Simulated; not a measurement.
# Interface layers in Mg/MoSe2/Mg, part 7 of 7

What does a monolayer at the interface do to tunnelling in Mg/MoSe2/Mg? Both electrodes are Mg hcp(0001); the barrier is MoSe2 2H layers (two layers in the relaxed core). In the first transport cell, after relaxation, the nearest pair of electrode and barrier is Mg–Se at 2.71 Å, along the normal, at the lower face and Mg–Se at 2.70 Å, along the normal, at the upper one. Added layers are forced onto the same net, whatever their own spacing. All share a net of side 3.3 Å, which strains the lower electrode by +3.5 % and the barrier by +0.0 %, against typed lattice constants near PBE's. The first steps treat the bulk electrodes alone.

PBE+D3(BJ) DFT, plane waves, PAW files (the session's first sound run).

So far, transmission at the Fermi level (a spin, zone mean): step 4 (T(E) of the junction, inserted clean, atomic planes in the barrier 6) 0.0696; step 5 (conductance, inserted clean, atomic planes in the barrier 6) 0.0627; step 7 (T(E) of the junction, inserted 2 monolayer of Hf at the left face, gap between …) 0.0150; step 8 (conductance, inserted 2 monolayer of Hf at the left face, gap between the …) 0.0146; step 10 (the open system: T(E), inserted 1 monolayer of W at the left face, gap between …) 0.00344.

### Step 13. The same cell, other settings

This step: PBE DFT, plane waves, PAW files; ballistic transmission by layer matching between semi-infinite leads; changed: output.transmission.e_range = [-0.1, 0.1], output.transmission.de = 0.05.

System of this step: Mg/MoSe2/Mg. The cell holds 28 atoms: 22 Mg, 4 Se and 2 Mo. Cell: a = 3.300 Å, b = 3.300 Å, c = 78.593 Å, α = 90.0°, β = 90.0°, γ = 120.0°. Regions: left electrode, 11 atoms (11 Mg); barrier, 6 atoms (4 Se and 2 Mo); right electrode, 11 atoms (11 Mg). Vacuum lies along c.

This run repeats an earlier one, its twin (the spectrum run, 6 atomic planes between the electrodes, clean), with two settings changed (output.transmission.e_range, output.transmission.de; files written aside). It is meant to test what the energy window and step decide. Where the input is shown as a difference, that is against the step before, not the twin.

input.yaml reads:

```yaml
crystal:
  lattice:
    - [3.3, 0.0, 0.0]
    - [-1.65, 2.8578838325, 0.0]
    - [0.0, 0.0, 78.5932204003]
  atoms:
    - { symbol: Mg, position: [0.0, 0.0, 0.0890662065] }
    - { symbol: Mg, position: [0.33333333, 0.66666667, 0.1206094428] }
    - { symbol: Mg, position: [0.0, 0.0, 0.1521526792] }
    - { symbol: Mg, position: [0.33333333, 0.66666667, 0.1836959155] }
    - { symbol: Mg, position: [0.0, 0.0, 0.2152391518] }
    - { symbol: Mg, position: [0.33333333, 0.66666667, 0.2467823881] }
    - { symbol: Mg, position: [0.0, 0.0, 0.2783256244] }
    - { symbol: Mg, position: [0.33333333, 0.66666667, 0.3098688607] }
    - { symbol: Mg, position: [0.0, 0.0, 0.3414120971] }
    - { symbol: Mg, position: [0.33333333, 0.66666667, 0.3729553334] }
    - { symbol: Mg, position: [0.0, 0.0, 0.4039088318] }
    - { symbol: Se, position: [0.0, 0.0, 0.4383532488] }
    - { symbol: Mo, position: [0.66666667, 0.33333333, 0.4597057372] }
    - { symbol: Se, position: [0.0, 0.0, 0.4809500142] }
    - { symbol: Se, position: [0.66666667, 0.33333333, 0.5191124985] }
    - { symbol: Mo, position: [0.0, 0.0, 0.5403513115] }
    - { symbol: Se, position: [0.66666667, 0.33333333, 0.5617172876] }
    - { symbol: Mg, position: [0.66666667, 0.33333333, 0.5961237279] }
    - { symbol: Mg, position: [0.0, 0.0, 0.6270446666] }
    - { symbol: Mg, position: [0.66666667, 0.33333333, 0.6585879029] }
    - { symbol: Mg, position: [0.0, 0.0, 0.6901311393] }
    - { symbol: Mg, position: [0.66666667, 0.33333333, 0.7216743756] }
    - { symbol: Mg, position: [0.0, 0.0, 0.7532176119] }
    - { symbol: Mg, position: [0.66666667, 0.33333333, 0.7847608482] }
    - { symbol: Mg, position: [0.0, 0.0, 0.8163040845] }
    - { symbol: Mg, position: [0.66666667, 0.33333333, 0.8478473208] }
    - { symbol: Mg, position: [0.0, 0.0, 0.8793905572] }
    - { symbol: Mg, position: [0.66666667, 0.33333333, 0.9109337935] }
kpoints:
  mp_grid: { grid: [12, 12, 1] }
scf:
  occupations: { method: fermi_dirac, width: 0.1 }
  max_iter: 150
hamiltonian:
  xc: pbe
output:
  transmission:
    kmesh: [12, 12]
    e_range: [-0.1, 0.1]
    de: 0.05
    leads: [[4, 6], [22, 24]]
  dos: { projected: true, e_range: [-6, 5], de: 0.05 }
  write_potential: true
  write_density: true
  volumetric_format: npy
```

Command:

```console
$ dft run input.yaml --threads 4 --pin off --max-ram 10240MiB --backend cpu --events-out ev --progress --plain --runs-dir out
```

Numbers of over 12 decimals in the logs are rounded to 6 here.

What it wrote:

```text
[...]
Crystal: 28 atoms, lattice volume = 741.214 Å³
Basis set: ecut = 420 eV, 14747 PW (Γ)
Bands: 188, of which v1, the nominal top of the filled ones, is band 156 counted from 1 (155 counted from 0)
Symmetry: 6 space group operations
[...]
k-points: 19 of 144 (time reversal used)
[...]
SCF iter   1: F=—  HF=-74115.062002 eV  |F-HF|=—  |Δ(HF+E_count)|=         —  Δρ=4.15e-3  dr2=1.73e1  ethr=1.77e-3  ⟨swp⟩=8.0  Hψ=15256  notcnv=0  defer=55
[...]
SCF iter   9: F=-74114.917708 eV  HF=-74114.917708 eV  |F-HF|=4.63e-8  |Δ(HF+E_count)|=   1.34e-8  Δρ=1.74e-6  dr2=6.36e-8  ethr=3.21e-11  ⟨swp⟩=10.6  Hψ=15172  notcnv=0
SCF 1 converged in 9 iterations: F = -74114.917708 eV  dr2 = 6.36e-8
[...]
transmission: 135 of 1311 steps passed
transmission: 265 of 1311 steps passed
[...]
transmission: 1311 of 1311 steps passed
[...]
SCF converged after 9 iterations
Free energy (F): -74114.917708 eV
[...]
Internal energy: -74114.555491 eV  (E = F + TS)
E sigma→0 (E₀):  -74114.736600 eV
Entropy (-TS):   -0.362217 eV (-12.936 meV/atom)
Fermi energy:    5.469810 eV
[...]
--- Band table (eV; the first three rows and the last of 19) ---
  k-point 0: bands = [... 152 lower, 3.5963, 4.2379, 4.2606, 4.6078, 5.1872, 5.1879, 6.1533, 6.1561, ... 28 higher]
  k-point 1: bands = [... 152 lower, 3.6567, 4.3537, 4.3679, 4.5036, 5.2495, 5.2530, 6.1955, 6.2053, ... 28 higher]
  k-point 2: bands = [... 152 lower, 3.8264, 4.0566, 4.6785, 4.6844, 5.3413, 5.3831, 6.1833, 6.2379, ... 28 higher]
  k-point 18: bands = [... 152 lower, 5.1507, 5.1525, 5.2181, 5.2249, 5.3336, 5.3469, 5.3925, 5.3935, ... 28 higher]
--- Transmission ---
  basis      : 85 plane waves across, 69 finite elements along
  points     : 19, standing for a mesh of 12 x 12
[...]
channels       : 9.236111e-1 a spin
[...]
slowest decay  : 0.0334 /Å at (0.2500, 0.0000)
[...]
channels       : 9.236111e-1 a spin
[...]
slowest decay  : 0.0333 /Å at (0.2500, 0.0000)
  junction   : crystal 0 to crystal 1, 18.85 to 56.18 Å
    transmission   : 6.964486e-2 a spin
[...]
```

Elapsed: 2.2 min, on 4 threads of Arm Neoverse V2, shared host; peak memory 4.5 GiB; 8.8 min of CPU time.

Numbers from this step:

```
free energy                                         : -74114.9177 eV
Fermi energy                                        : 5.470 eV
transmission at the Fermi level (a spin, zone mean) : 0.06964
channels of the lower lead                          : 0.9236
channels of the upper lead                          : 0.9236
potential step in the lower lead                    : 42.7 meV
potential step in the upper lead                    : 7.2 meV
```

One spin. Transmission, zone mean against energy, zero at the Fermi level:

```csv
energy (eV),"transmission, zone mean"
-0.1000,0.0314
-0.0500,0.0468
0.0000,0.0696
0.0500,0.0983
0.1000,0.130
```

One spin. Table of open channels, zone mean, lower lead = upper lead by energy, zero at the Fermi level:

| energy (eV) | open channels, zone mean, lower lead = upper lead |
| --- | --- |
| -0.1000 | 0.799 |
| -0.0500 | 0.882 |
| 0.0000 | 0.924 |
| 0.0500 | 0.896 |
| 0.1000 | 0.896 |

Transmission over k1 and k2. At 0.0000 eV from the Fermi level; zeros and values more than six decades under the largest are shown at that floor.

log10 of the mean of each cell; the least values stand at a floor. Values, 12 rows by 12 columns:
```
-3.4 -3.4 -1.6 -0.6 -0.6 -1.6 -3.4 -3.4 -3.5 -6.1 -6.1 -3.5
-6.1 -1.6 -1.8 -0.8 -0.1 -0.8 -1.8 -1.6 -6.1 -6.1 -1.6 -6.1
-1.5 -0.6 -0.8 -6.1 -6.1 -6.1 -6.1 -0.8 -0.6 -1.5 -6.1 -6.1
-6.1 -0.6 -0.1 -6.1 -3.1 -2.5 -3.1 -6.1 -0.1 -0.6 -6.1 -3.5
-3.4 -1.6 -0.8 -6.1 -2.5 -3.6 -3.6 -2.5 -6.1 -0.8 -1.6 -3.4
-3.2 -3.4 -1.8 -6.1 -3.1 -3.6 -6.1 -3.6 -3.1 -6.1 -1.8 -3.4
-3.4 -3.4 -1.6 -0.8 -6.1 -2.5 -3.6 -3.6 -2.5 -6.1 -0.8 -1.6
-6.1 -3.5 -6.1 -0.6 -0.1 -6.1 -3.1 -2.5 -3.1 -6.1 -0.1 -0.6
-1.5 -6.1 -6.1 -1.5 -0.6 -0.8 -6.1 -6.1 -6.1 -6.1 -0.8 -0.6
-6.1 -6.1 -1.6 -6.1 -6.1 -1.6 -1.8 -0.8 -0.1 -0.8 -1.8 -1.6
-3.4 -3.5 -6.1 -6.1 -3.5 -3.4 -3.4 -1.6 -0.6 -0.6 -1.6 -3.4
-3.2 -3.4 -6.1 -1.5 -6.1 -3.4 -3.2 -3.4 -6.1 -1.5 -6.1 -3.4
```
Columns: k1 (b1) from -0.5 to 0.417; rows upwards: k2 (b2) from -0.5 to 0.417.

Open channels of the lower lead over k1 and k2. At 0.0000 eV from the Fermi level.

Ten even steps from '0' (0.00) to '9' (3.00):
```
663333666006
033333330090
333000033300
033033303306
633033330336
663033333036
663303333033
060330333033
300333000033
009003333333
660066633336
660306660306
```
Columns: k1 (b1) from -0.5 to 0.417; rows upwards: k2 (b2) from -0.5 to 0.417.

Projected DOS an atom over height of the atomic layer and energy from the Fermi level. Layers: Mg Mg Mg Mg Mg Mg Mg Mg Mg Mg Mg Se Mo Se Se Mo Se Mg Mg Mg Mg Mg Mg Mg Mg Mg Mg Mg; projections on atoms miss part of the total, and the computed bands can run out at the top of the range; a column is the mean of 2 neighbouring layers, the last of those left over.

Ten even steps from '_' (0.00 states/eV) to '@' (1.54 states/eV), each cell a mean:
```
____________________________
____________________________
____________________________
____________________________
__________..::--..__________
__________..++++..__________
__________..****..__________
__________::@@%%::__________
..________::@@@@::________..
__________..::::..__________
____________....____________
..........________..__......
............::::............
..........::####::..........
::....::..::++++::..::....::
::..::....--****--....::..::
..........--****--..........
..........--++++--..........
..........--++++--..........
..........::----::..........
..........==++++==..........
__........::----::........__
```
Columns: height of the atomic layer (Å) from 8.24 to 70.3 (not evenly spaced); rows upwards: energy from the Fermi level (eV) from -6 to 5.

The transmission at the Fermi level, both spins, is 0.139 against 0.139 in the twin: no change within 1 %.

### Step 14. Outcome

```json
{"conductance, clean": "5.0e13 S/m²", "conductance, 2 monolayer of Hf at the left face": "9.2e12 S/m²", "conductance, 1 monolayer of W at the left face": "3.0e12 S/m²"}
```

**Reading.** With 2 monolayer of Hf at the left face the conductance is 0.18 times that of the clean junction. With 1 monolayer of W at the left face the conductance is 0.059 times that of the clean junction. The program's largest error estimate on these conductances is 93 %, from the leads' potential steps, in the run that gave 3.0e12 S/m², so that value may be off by a large factor, and what is derived from it shares the doubt. In 3 of these 3 runs a lead's potential steps by more than 25 meV, which the program flags as too much. No spin-orbit coupling, phonons, disorder or image charges enter; the interfaces are ordered, one cell wide and lattice-matched by strain. Semilocal gaps are too small, which can bring a band edge of the barrier nearer to the Fermi level than it is.

[Logs are printed without paths, hosts, clocks, repeated set-up lines and the standing remarks that a program may print on its own settings, such as how far it seeks lower states.]

[Hosts, paths, dates, database ids (printed as entryN), source tags and the programs' standing remarks are cut or masked in the printed files.]
